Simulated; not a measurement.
# What other settings do to the phonons of KSrH3 (model cell, started as cubic perovskite with Sr in the octahedra)

Which inputs matter for the phonons of KSrH3 (model cell, started as cubic perovskite with Sr in the octahedra), and which break the run?

Main program and level: unnamed code; DFT PBEsol, scalar-relativistic, plane waves, PAW; PAW set soft_1.

The structure was built from a prototype and need not be the compound's stable phase.

**1. The structure**

It takes space group Pm-3m (No. 221, cubic). Conventional cell: a = 4.721 Å, b = 4.721 Å, c = 4.721 Å, α = 90.00°, β = 90.00°, γ = 90.00°. Nearest to K lie 12 H at 3.34 Å. Nearest to Sr lie 6 H at 2.36 Å. Nearest to H lie 2 Sr at 2.36 Å. Farther neighbours are not listed.

**2. Zone-centre response**

The cell comes from relaxations at this level that are not shown. The zone centre comes first: it holds the modes that light can see, as far as symmetry allows. The response to a homogeneous field gives the Born charges and the dielectric tensor.

Contents of input.yaml:

```yaml
crystal:
  lattice:
    - [4.7212170871, 0.0, 0.0]
    - [0.0, 4.7212170871, 0.0]
    - [0.0, 0.0, 4.7212170871]
  atoms:
    - { symbol: K, position: [0.0, 0.0, 0.0] }
    - { symbol: Sr, position: [0.5, 0.5, 0.5] }
    - { symbol: H, position: [0.5, 0.5, 0.0] }
    - { symbol: H, position: [0.5, 0.0, 0.5] }
    - { symbol: H, position: [0.0, 0.5, 0.5] }
kpoints:
  mp_grid: { grid: [4, 4, 4] }
hamiltonian:
  xc: pbesol
  pseudopotentials: { kind: paw, paw: { folder: soft_1 }, xc_functional: pbe }
scf:
  occupations: { method: fixed }
output:
  eigenvalues: true
phonons:
  method: dfpt
  dielectric: true
  rigid_motions: translations
```

Launch:

```console
dft run input.yaml --threads 4 --pin off --max-ram 16384MiB --backend cpu --events-out ev --progress --plain --runs-dir out
```

Numbers of over 12 decimals in the logs are rounded to 6 here.

The program printed:

```text
Engine: dft, aarch64-unknown-linux-gnu
Pseudopotentials: kind: paw
Pseudopotential: K, paw, valence charge 9, recommended cutoff 420 eV (normal), soft_1/K.paw
Pseudopotential: Sr, paw, valence charge 10, recommended cutoff 420 eV (normal), soft_1/Sr.paw
Pseudopotential: H, paw, valence charge 1, recommended cutoff 420 eV (normal), soft_1/H.paw
Functional definition: PBEsol
  exchange = pbesol_x
  correlation = pbesol_c
Crystal: 5 atoms, lattice volume = 105.235 Å³
Basis set: ecut = 420 eV, 2103 PW (Γ), exchange–correlation on 64×64×64 points (8 copies of the dense FFT grid, shifted against one another)
Bands: 16, of which v1, the nominal top of the filled ones, is band 11 counted from 1 (10 counted from 0)
Symmetry: 48 space group operations
k-points: 30 of 64 (irreducible under 2 space group operations, time reversal used)
Non-local potential: K, projectors of the file, l = 0: 3, l = 1: 2, l = 2: 2
Non-local potential: Sr, projectors of the file, l = 0: 3, l = 1: 2, l = 2: 2
Non-local potential: H, projectors of the file, l = 0: 2, l = 1: 1
PAW form: soft (Blöchl's): semilocal exchange-correlation on the pseudo side does not see the compensation charge
PAW frozen core: K, regenerated for the run's functional, and the local potential with it (the file was generated under x = pbe(κ = 0.804, μ = 0.219515), c = pbe(β = 0.066725))
PAW frozen core: Sr, regenerated for the run's functional, and the local potential with it (the file was generated under x = pbe(κ = 0.804, μ = 0.219515), c = pbe(β = 0.066725))
PAW one-centre angular grid: K, 110 points (default); XC on 64 Gauss nodes
PAW one-centre angular grid: Sr, 110 points (default); XC on 64 Gauss nodes
PAW one-centre angular grid: H, 110 points (default); XC on 64 Gauss nodes
Initial density: superposition of atomic densities (chi_scale 0.1, normalization cell, long waves kept (reshape's long-wave potential 0.01 eV rms))
Initial wavefunctions: pseudopotential atomic-orbital guess
Functional: x = pbesol(κ = 0.804, μ = 0.123457), c = pbesol(β = 0.046)
SCF iter   1: F=—  HF=-5057.807011 eV  |F-HF|=—  |Δ(HF+E_count)|=         —  Δρ=4.70e-2  dr2=3.20e0  ethr=3.10e-3  ⟨swp⟩=5.9  Hψ=2518  notcnv=0  defer=44
preconditioner: auto → Resta (q_TF=auto, 2.102 Å⁻¹)  ε∞=2.1  [insulator: Δε(μ)=3.623 eV  Ē_g=14.570 eV  n_scr=18 (ndim 8)  ℏωp=15.4 eV  f_vac=0.000  ε∞_Penn≈2.1]
SCF iter   2: F=—  HF=-5056.855917 eV  |F-HF|=—  |Δ(HF+E_count)|=   9.51e-1  Δρ=1.70e-2  dr2=5.70e-1  ethr=3.10e-3  ⟨swp⟩=2.4  Hψ=924  notcnv=0  defer=70
SCF iter   3: F=—  HF=-5056.696851 eV  |F-HF|=—  |Δ(HF+E_count)|=   1.59e-1  Δρ=3.70e-3  dr2=1.38e-2  ethr=2.59e-3  ⟨swp⟩=2.8  Hψ=687  notcnv=0  defer=67
SCF iter   4: F=—  HF=-5056.700429 eV  |F-HF|=—  |Δ(HF+E_count)|=   3.58e-3  Δρ=3.98e-4  dr2=3.20e-4  ethr=6.29e-5  ⟨swp⟩=3.5  Hψ=707  notcnv=0  defer=74
SCF iter   5: F=—  HF=-5056.700574 eV  |F-HF|=—  |Δ(HF+E_count)|=   1.45e-4  Δρ=1.01e-4  dr2=6.21e-6  ethr=1.45e-6  ⟨swp⟩=2.6  Hψ=840  notcnv=0  defer=74
SCF iter   6: F=—  HF=-5056.700589 eV  |F-HF|=—  |Δ(HF+E_count)|=   1.45e-5  Δρ=1.78e-5  dr2=2.65e-7  ethr=2.82e-8  ⟨swp⟩=2.0  Hψ=774  notcnv=0  defer=73
SCF iter   7: F=—  HF=-5056.700584 eV  |F-HF|=—  |Δ(HF+E_count)|=   5.12e-6  Δρ=1.91e-6  dr2=5.11e-9  ethr=1.20e-9  ⟨swp⟩=2.1  Hψ=760  notcnv=0  defer=63
SCF iter   8: F=—  HF=-5056.700584 eV  |F-HF|=—  |Δ(HF+E_count)|=   4.40e-9  Δρ=3.72e-7  dr2=1.48e-10  ethr=2.32e-11  ⟨swp⟩=2.2  Hψ=783  notcnv=0  defer=63
SCF iter   9: F=-5056.700584 eV  HF=-5056.700584 eV  |F-HF|=1.82e-12  |Δ(HF+E_count)|=  2.78e-10  Δρ=6.63e-8  dr2=4.52e-12  ethr=1.00e-12  ⟨swp⟩=15.9  Hψ=4247  notcnv=0
SCF 1 converged in 9 iterations: F = -5056.700584 eV  dr2 = 4.52e-12
  greatest PAW one-centre occupation: 0.987 electrons in one spin orbital (limit 2), on the Sr atom at site 1 (counted from 0), in its partial waves of l = 0
DFPT response loops at Γ: preconditioner auto → none (the input reference at scf.mixing.eps_inf says where Resta's filter doesn't serve); β = 0.50; Broyden in place of MSR1
── the response to a field inside a basis, on 4×4×4 k-points: an SCF that follows is theirs, and a resumed run solves both again ──
Bands: 12, of which v1, the nominal top of the filled ones, is band 11 counted from 1 (10 counted from 0)
k-points: 4 of 64
Initial density: handed on by an earlier stage of this run
Initial wavefunctions: pseudopotential atomic-orbital guess (no wavefunctions were taken with the density)
Eigensolver: Dense (4 Hₖ)
SCF iter   1: F=—  HF=-5056.698870 eV  |F-HF|=—  |Δ(HF+E_count)|=         —  Δρ=1.45e-4  dr2=8.11e-6  ethr=1.00e-1
preconditioner: auto → Resta (q_TF=auto, 2.102 Å⁻¹)  ε∞=2.3  [insulator: Δε(μ)=3.144 eV  Ē_g=13.298 eV  n_scr=18 (ndim 8)  ℏωp=15.4 eV  f_vac=0.000  ε∞_Penn≈2.3]
SCF iter   2: F=—  HF=-5056.698872 eV  |F-HF|=—  |Δ(HF+E_count)|=   2.19e-6  Δρ=7.05e-5  dr2=1.97e-6  ethr=3.69e-8
SCF iter   3: F=-5056.698874 eV  HF=-5056.698874 eV  |F-HF|=8.53e-9  |Δ(HF+E_count)|=   1.10e-6  Δρ=5.64e-6  dr2=3.66e-8  ethr=8.95e-9
SCF 1 converged in 3 iterations: F = -5056.698874 eV  dr2 = 3.66e-8
DFPT response loops at Γ: mixed as the last ones told, above
SCF converged after 9 iterations
Free energy (F): -5056.700584 eV
Harris-Foulkes:  -5056.700584 eV  (|F-HF|=1.82e-12)
Internal energy: -5056.700584 eV  (E = F + TS)
E sigma→0 (E₀):  -5056.700584 eV
Fermi energy:    1.761709 eV
--- Per-component energies (eV) ---
  E_band       = -257.269241
  E_kinetic    = 525.715024
  E_local      = -1430.003138  (includes V_loc(G=0)·N_el)
  E_nonlocal   = 249.913889
  E_hartree    = 412.329186
  E_xc         = -332.909073
  E_vxc        = -352.562312  (∫ρ·V_xc dr)
  E_paw        = -3403.635335  (= ΣΔE_a)
  E_vpaw       = -74.988354  (= ΣTr[D̂ρ^β])
  E_aug_tail   = -0.002737  (compensation charges beyond the density's cutoff)
  E_ewald      = -1078.350632
  E_core_change = 0.242233  (= ΣΔE_core)
  E_smearing   = -0.000000  (= −TS)
  E_closure    = -0.000000  (closes the sum)
  Σ components = -5056.700584   (vs F -5056.700584, Δ=0.00e0)
--- Band table (eV; the first three rows and the last of 30) ---
  k-point 0: bands = [... 7 lower, -11.1509, -0.9675, 1.0192, 1.0192, 8.0876, 8.0876, 8.0876, 8.5434, ... 1 higher]
  k-point 1: bands = [... 7 lower, -11.1513, -0.5702, 1.1063, 1.1643, 7.0747, 7.5041, 7.5041, 7.8796, ... 1 higher]
  k-point 2: bands = [... 7 lower, -11.1517, -0.0571, 1.1933, 1.1997, 6.9701, 7.1325, 7.1325, 7.2774, ... 1 higher]
  k-point 29: bands = [... 7 lower, -11.1834, 1.7617, 1.7617, 1.7617, 5.2404, 5.2404, 5.2404, 7.7093, ... 1 higher]
--- Phonons (Γ-DFPT): 4 representative perturbations + reference, on 30 of 64 k-points (Σ response iterations 13) ---
  k mesh reduced under 2 symmetry operations, with k and −k counted as one. Each operation leaves every solved perturbation unchanged. A smaller set is not considered because the run solves the response to a homogeneous field
  ASR residual: 2.018e-4 → 0.000e0 eV/Å²; symmetrization residual: 2.971e-7 eV/Å²
  ASR residual per site (eV/Å²): 5.73e-5 2.02e-4 2.06e-5 2.06e-5 2.06e-5
  Γ frequencies (cm⁻¹): -178.36 -178.36 -178.36 -116.24 -116.24 -116.24 0.00 0.00 0.00 218.03 218.03 218.03 1148.75 1148.75 1148.75
  ε∞ (high-frequency dielectric tensor):
        3.149241    -0.000000     0.000000
       -0.000000     3.149241     0.000000
        0.000000     0.000000     3.149241
  softest optical mode at Γ: -178.36 cm⁻¹; the repairs (sum rule, projections) moved no ω² at Γ by more than (2.60 cm⁻¹)²
  Born effective charges Z* (e; rows j = field, columns β = displacement):
    site 0:
         1.18748   -0.00000    0.00000
         0.00000    1.18748    0.00000
         0.00000    0.00000    1.18748
    site 1:
         1.72314    0.00000   -0.00000
        -0.00000    1.72314    0.00000
         0.00000    0.00000    1.72314
    site 2:
        -0.91111   -0.00000    0.00000
         0.00000   -0.91111    0.00000
         0.00000    0.00000   -1.08839
    site 3:
        -0.91111   -0.00000    0.00000
         0.00000   -1.08839    0.00000
         0.00000    0.00000   -0.91111
    site 4:
        -1.08839   -0.00000    0.00000
         0.00000   -0.91111    0.00000
         0.00000    0.00000   -0.91111
  Z* charge neutrality: 3.437e-3 e pre-enforcement
  solved inside a basis spanned on kpoints, on 4×4×4 k-points, its susceptibility summed on 8×8×8: ε∞ is read to err by 7.7e-3, Z* by 1.2e-2 e (field_mesh: kpoints solves on kpoints); Z* is corrected for what the basis lacks
  optical modes at Γ without the LO–TO term, one row a degenerate level:
      ω (cm⁻¹)  modes    IR ((D/Å)²/amu)
       -178.36      3             0.0000
       -116.24      3            52.6712
        218.03      3            74.8574
       1148.75      3            72.6485
  optical modes at Γ + LO–TO along q̂ = [1.0000, 0.0000, 0.0000]:
      ω (cm⁻¹)  modes    IR ((D/Å)²/amu)
       -178.36      3             0.0000
       -116.24      2            35.1141
         90.60      1             0.4524
        218.03      2            49.9050
        514.08      1            30.9366
       1148.75      2            48.4323
       1229.06      1            35.3367
  optical modes at Γ + LO–TO along q̂ = [0.0000, 1.0000, 0.0000]:
      ω (cm⁻¹)  modes    IR ((D/Å)²/amu)
       -178.36      3             0.0000
       -116.24      2            35.1141
         90.60      1             0.4524
        218.03      2            49.9050
        514.08      1            30.9366
       1148.75      2            48.4323
       1229.06      1            35.3367
  optical modes at Γ + LO–TO along q̂ = [0.0000, 0.0000, 1.0000]:
      ω (cm⁻¹)  modes    IR ((D/Å)²/amu)
       -178.36      3             0.0000
       -116.24      2            35.1141
         90.60      1             0.4524
        218.03      2            49.9050
        514.08      1            30.9366
       1148.75      2            48.4323
       1229.06      1            35.3367
```

Run time: 12 s. Hardware: 4 threads of Arm Neoverse V1, shared host; peak memory 0.53 GiB.

The column dr2 measures how far the density is from self-consistency, as an energy; F and HF (Harris–Foulkes) agree once it is small.

A gap read on the k-mesh alone can miss the band edges.

Numbers from this step:

* gap on the k-mesh: 2.524 eV
* volume per atom: 21.05 Å³
* sum-rule residual before enforcement: 2.02e-4 eV/Å²
* miss of the charge sum rule: 0.003437 e
* estimated error of the dielectric tensor: 0.007736
* estimated error of the Born charges: 0.01212 e
* point group: m-3m
* highest optical mode at the zone centre (no LO-TO term): 1149 cm⁻¹
* lowest optical zone-centre mode: -178.4 cm⁻¹
* mean high-frequency dielectric constant: 3.149
* largest Born charge (third of the trace): 1.723 e
* top of the zone-centre spectrum with the field: 1229 cm⁻¹

Without the LO-TO term. Patterns of degenerate modes are one choice out of their space. Modes at Γ, with each element's share of the kinetic energy (negative means imaginary):

```
mode  frequency (cm⁻¹)  symmetry  K %  Sr %  H %
   1            -178.4       T2u    0     0  100
   2            -178.4       T2u    0     0  100
   3            -178.4       T2u    0     0  100
   4            -116.2       T1u   52    15   33
   5            -116.2       T1u   52    15   33
   6            -116.2       T1u   52    15   33
   7               0.0  acoustic   30    68    2
   8               0.0  acoustic   30    68    2
   9               0.0  acoustic   30    68    2
  10             218.0       T1u   18    17   65
  11             218.0       T1u   18    17   65
  12             218.0       T1u   18    17   65
  13            1148.8       T1u    0     1   99
  14            1148.8       T1u    0     1   99
  15            1148.8       T1u    0     1   99
```

Displacements in mode 1 (-178.4 cm⁻¹), the largest set to 1:
```
K1   0.00  0.00  0.00
Sr2  0.00  0.00  0.00
H3   0.04  0.15  0.00
H4  -0.04  0.00 -1.00
H5   0.00 -0.15  1.00
```

Displacements in mode 13 (1148.8 cm⁻¹), the largest set to 1:
```
K1   0.00  0.00  0.00
Sr2 -0.01  0.00  0.00
H3  -0.04  0.00  0.00
H4  -0.04  0.00  0.00
H5   1.00  0.00  0.00
```

Before it was imposed, the acoustic sum rule was missed by 2.0e-4 eV/Å² and the charge sum rule by 0.0034 e. Small misses are needed for a sound result but don't prove that mesh and cutoff are converged. The lowest optical mode is imaginary, 178.4i cm⁻¹, so the energy falls along it.

**3. Phonons on a q mesh**

Stability and thermal properties need the whole zone. Linear response on a 2×2×2 q mesh gives force constants as far as a supercell of that size would, and the tensors from the zone-centre run are typed in so that the long-range dipole term is interpolated apart.

input.yaml, the sections that differ from step 2:

```yaml
phonons:
  method: dfpt
  qmesh: [2, 2, 2]
  temperatures: { t_max: 1000, t_step: 50 }
  qpath:
    path:
      - [[0.0, 0.0, 0.0], [0.0, 0.5, 0.0], [0.5, 0.5, 0.0], [0.0, 0.0, 0.0], [0.5, 0.5, 0.5], [0.0, 0.5, 0.0]]
      - [[0.5, 0.5, 0.5], [0.5, 0.5, 0.0]]
    npoints: 10
  non_analytic_term:
    high_frequency_dielectric_tensor: [[3.1492, 0.0, 0.0], [0.0, 3.1492, 0.0], [0.0, 0.0, 3.1492]]
    born_effective_charges:
      - { species: K, tensor: [[1.1875, 0.0, 0.0], [0.0, 1.1875, 0.0], [0.0, 0.0, 1.1875]] }
      - { species: Sr, tensor: [[1.7231, 0.0, 0.0], [0.0, 1.7231, 0.0], [0.0, 0.0, 1.7231]] }
      - { species: H, tensor: [[-0.9111, 0.0, 0.0], [0.0, -0.9111, 0.0], [0.0, 0.0, -1.0884]] }
      - { species: H, tensor: [[-0.9111, 0.0, 0.0], [0.0, -1.0884, 0.0], [0.0, 0.0, -0.9111]] }
      - { species: H, tensor: [[-1.0884, 0.0, 0.0], [0.0, -0.9111, 0.0], [0.0, 0.0, -0.9111]] }
    source: "zone-centre run at this cell"
# crystal, kpoints, hamiltonian, scf, output: as in step 2
```

The program printed:

```text
[...]
Crystal: 5 atoms, lattice volume = 105.235 Å³
Basis set: ecut = 420 eV, 2103 PW (Γ), exchange–correlation on 64×64×64 points (8 copies of the dense FFT grid, shifted against one another)
Bands: 16, of which v1, the nominal top of the filled ones, is band 11 counted from 1 (10 counted from 0)
Symmetry: 48 space group operations
k-points: 10 of 64
[...]
SCF iter   1: F=—  HF=-5057.807194 eV  |F-HF|=—  |Δ(HF+E_count)|=         —  Δρ=4.70e-2  dr2=3.20e0  ethr=3.10e-3  ⟨swp⟩=6.1  Hψ=843  notcnv=0  defer=12
[...]
SCF iter   9: F=-5056.700584 eV  HF=-5056.700584 eV  |F-HF|=1.82e-12  |Δ(HF+E_count)|=  2.72e-10  Δρ=6.08e-8  dr2=3.84e-12  ethr=1.00e-12  ⟨swp⟩=15.8  Hψ=1411  notcnv=0
SCF 1 converged in 9 iterations: F = -5056.700584 eV  dr2 = 3.84e-12
[...]
NSCF: frozen V_eff on 10 k-points
[...]
DFPT response loops at q = (0, 0, 0) (fractional): preconditioner auto → none (the input reference at scf.mixing.eps_inf says where Resta's filter doesn't serve); β = 0.50; Broyden in place of MSR1
[...]
SCF converged after 9 iterations
Free energy (F): -5056.700584 eV
[...]
Internal energy: -5056.700584 eV  (E = F + TS)
E sigma→0 (E₀):  -5056.700584 eV
Fermi energy:    1.761709 eV
[...]
--- Band table (eV; the first three rows and the last of 10) ---
  k-point 0: bands = [... 7 lower, -11.1509, -0.9675, 1.0192, 1.0192, 8.0876, 8.0876, 8.0876, 8.5434, ... 1 higher]
  k-point 1: bands = [... 7 lower, -11.1513, -0.5702, 1.1063, 1.1643, 7.0747, 7.5041, 7.5041, 7.8796, ... 1 higher]
  k-point 2: bands = [... 7 lower, -11.1517, -0.0571, 1.1933, 1.1997, 6.9701, 7.1325, 7.1325, 7.2774, ... 1 higher]
  k-point 9: bands = [... 7 lower, -11.1834, 1.7617, 1.7617, 1.7617, 5.2404, 5.2404, 5.2404, 7.7093, ... 1 higher]
--- Phonons (Γ-DFPT): 4 representative perturbations + reference (Σ response iterations 14) ---
  ASR residual: 1.878e-4 → 0.000e0 eV/Å²; symmetrization residual: 3.652e-7 eV/Å²
  ASR residual per site (eV/Å²): 5.03e-5 1.88e-4 1.94e-5 1.94e-5 1.94e-5
[...]
--- Phonons (arbitrary-q DFPT): 4 irreducible q on the 2×2×2 mesh ---
  q = [0.0000, 0.0000, 0.0000] (star 1, of the zone-centre solve; hermiticity 1.29e-7, symmetrization 2.06e-13): -178.36 -178.36 -178.36 -116.24 -116.24 -116.24 -0.00 -0.00 -0.00 218.03 218.03 218.03 1148.75 1148.75 1148.75
  q = [0.0000, 0.0000, -0.5000] (star 3, 9 solved perturbations in 216 linear systems a pass and spin channel, the states on 27 of 64 k-point pairs; hermiticity 1.06e-7, symmetrization 2.22e-9): -109.31 -109.31 -55.65 -55.65 95.81 116.67 123.08 123.08 159.26 240.98 240.98 549.14 1147.81 1147.81 1264.10
[...]
sum rule: each row above includes the acoustic sum rule's correction from the zone centre's row sums; it moved no ω² by more than (2.29 cm⁻¹)²
  mesh force constants: q→R imaginary residual 8.07e-18; ASR residual 1.878e-4 → 0.000e0 eV/Å²; symmetrization residual 3.553e-15 eV/Å²
  interpolated dispersion: 63 rows × 15 modes
  density of states and harmonic sums: on the 14×14×14 q-mesh, interpolated from the force constants of a 2×2×2 supercell (with the dipole–dipole term of supplied tensors)
  largest difference from the sums on the solved wave vectors: F 4.00e-2 eV, S 6.19e-5 and C_V 3.22e-5 eV/K
  zero-point energy: 0.328098 eV/cell   skipped modes (ω ≤ 0): 564, of them read as no rigid motion or as one in doubt: 561 (4.667e0 modes/cell left out, lowest -353.77 cm⁻¹)   left out of the sums: 3.11e-1 of the cell's modes: C_V's classical limit lies that fraction below 3 k_B per atom; for a crystal, a wire or a layer, F and S can be off by more, and a phonons.interpolated_qmesh denser along its periods is the remedy for the sampling
```

Wall time 28 s (4 threads); peak memory 0.52 GiB.

This step gave:

```yaml
sum_rule_residual_before_enforcement: 1.88e-4 eV/Å²
lowest_frequency_on_the_path: -353.8 cm⁻¹
highest_frequency_on_the_path_or_at_a_solved_wavevector: 1303 cm⁻¹
lowest_mode_on_the_q_mesh_acoustic_modes_at_gamma_apart: -353.8 cm⁻¹
```

Frequencies (cm⁻¹) solved at each irreducible wavevector; negative means imaginary. Frequencies by wavevector, by row:

```
q in reciprocal lattice units  star  mode 1  mode 2  mode 3  mode 4  mode 13  mode 14  mode 15
                        0 0 0     1  -178.4  -178.4  -178.4  -116.2     1149     1149     1149
                     0 0 -0.5     3  -109.3  -109.3   -55.6   -55.6     1148     1148     1264
                  0 -0.5 -0.5     3  -345.5   -96.9   -96.9    41.4     1147     1189     1287
               -0.5 -0.5 -0.5     1  -353.8  -353.8  -353.8     -52     1189     1189     1303
```

Symmetry leaves 4 wavevectors to solve. The lowest mode among them, the acoustic zeros apart, lies at q = (-0.5, -0.5, -0.5) and is imaginary, 353.8i cm⁻¹, so the energy falls along it.

**4. Test: finite displacements in the unit cell alone**

The change under test: finite displacements in the unit cell alone. Against the base run the input also has no typed dielectric and Born tensors and a cap on SCF iterations.

This step: DFT PBEsol, scalar-relativistic, plane waves, PAW.

input.yaml, the sections that differ from step 3:

```yaml
scf:
  occupations: { method: fixed }
  max_iter: 100
phonons:
  method: fd
# crystal, kpoints, hamiltonian, output: as in step 3
```

The program printed:

```text
Error: invalid value for `phonons.supercell`: required by the finite-displacement method on a deck with neither qmesh nor qpoints — the diagonal repeat sets the real-space truncation of the force constants; set supercell: [n1, n2, n3], or qmesh: [n1, n2, n3] to solve the wavevectors of that mesh each in its own smallest supercell, or method: dfpt for the supercell-free response
```

Run time: 0.03 s. Hardware: 4 threads; peak memory 0.033 GiB.

The program refused the input before any cycle.

The program's message: “Error: invalid value for `phonons.supercell`: required by the finite-displacement method on a deck with neither qmesh nor qpoints — the diagonal repeat sets the real-space truncation of the force cons …”

The fault put into the input: finite displacements without a supercell.

(Part 1 of 2 ends here.)

[Logs are printed without paths, hosts, clocks, repeated set-up lines and the standing remarks that a program may print on its own settings, such as how far it seeks lower states.]

[Hosts, paths, dates, database ids (printed as entryN), source tags and the programs' standing remarks are cut or masked in the printed files.]
